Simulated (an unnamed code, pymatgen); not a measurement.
# From a powder pattern to the unit cell

A single-phase powder gives the lines below with neutrons of λ = 1.494 Å. Its formula is LuVGe2. Its calculated density is 8.05 g/cm³.

Calculated pattern (pymatgen): kinematic powder neutron diffraction, constant wavelength, bound coherent scattering lengths of natural elements, Lorentz factor 1/(sin² θ cos θ), nuclear scattering alone, no thermal factor. Listed are lines of intensity 0.5 or more between 0° and 65°.

2θ in degrees (relative intensity): 8.449 (5.1), 16.944 (16), 22.342 (0.6), 23.994 (1.6), 25.415 (10), 25.534 (23), 30.704 (11), 31.857 (1.9), 34.140 (100), 34.232 (11), 37.373 (1.6), 38.348 (1.3), 41.340 (15), 43.224 (3.3), 44.016 (18), 44.718 (19), 44.937 (3.5), 45.753 (18), 48.151 (4.5), 49.130 (4.3), 49.222 (6.7), 50.778 (9.1), 51.379 (0.8), 52.200 (12), 52.460 (1.1), 53.060 (5.3), 53.124 (12), 53.176 (11), 56.112 (7.3), 57.497 (8.7), 58.413 (8.8), 60.498 (1.4), 62.022 (7.7), 62.081 (4.4), 62.524 (15), 63.943 (3.5), 64.758 (3.4)

Q: What are the crystal system, the lattice parameters and the possible space groups?

The lines index on orthorhombic axes, where 1/d² = h²/a² + k²/b² + l²/c². Least squares over the listed lines gives 1/a² = 0.064834, 1/b² = 0.002431 and 1/c² = 0.067706 Å⁻².

```
2θ (°)  1/d² obs     hkl  1/d² calc
 8.449   0.00972     020    0.00972
16.944   0.03890     040    0.03890
22.342   0.06726     110    0.06726
23.994   0.07743     021    0.07743
25.415   0.08672     130    0.08671
25.534   0.08752     060    0.08752
30.704   0.12561     150    0.12561
31.857   0.13497     111    0.13497
34.140   0.15442     131    0.15442
34.232   0.15522     061    0.15522
37.373   0.18396     170    0.18396
38.348   0.19332     151    0.19332
41.340   0.22329     081    0.22329
43.224   0.24311  0 10 0    0.24311
```

(The table shows the first 14 lines; the rest index alike.) Cell: a = 3.9274 Å, b = 20.2816 Å, c = 3.8431 Å; volume 306.1 Å³. The axes may be named in another order, which changes the symbols below.

All indices obey h+k=2n, so the lattice is C-centred (C). Further conditions: h0l: l=2n (conditions on zones mark glide planes, those on rows screw axes). Absences alone leave Cmc2_1, C2cm and Cmcm; intensities must choose among them.

Z = ρV/(1.6605 M) = 8.05 × 306.1/(1.6605 × 371.19) = 4.00, so Z = 4.

Structure used (LuVGe₂, Cmcm (no. 63)):

```
site  atom    x       y    z
  4c    Lu    0  0.0877  1/4
  4c    Ge    0  0.4598  1/4
  4c    Ge  1/2  0.2511  1/4
  4c     V    0  0.3363  1/4
```

A made-up structure: cell and coordinates come from a PBE relaxation of a made-up starting structure.

Run times and hardware (LuVGe2), all on 4 threads of Arm Neoverse V2, shared host:

| program | run | level | atoms | k-mesh | cutoff | wall time |
| --- | --- | --- | --- | --- | --- | --- |
| pymatgen | neutron powder pattern | – | – | – | – | 1.1 s |
| unnamed code | cell relaxation | PBE, spin-polarised | 8 | 7×7×7 | 420 eV | 12 min |

[Logs are printed without paths, hosts, clocks, repeated set-up lines and the standing remarks that a program may print on its own settings, such as how far it seeks lower states.]

[A formula made up here can match a known compound.]
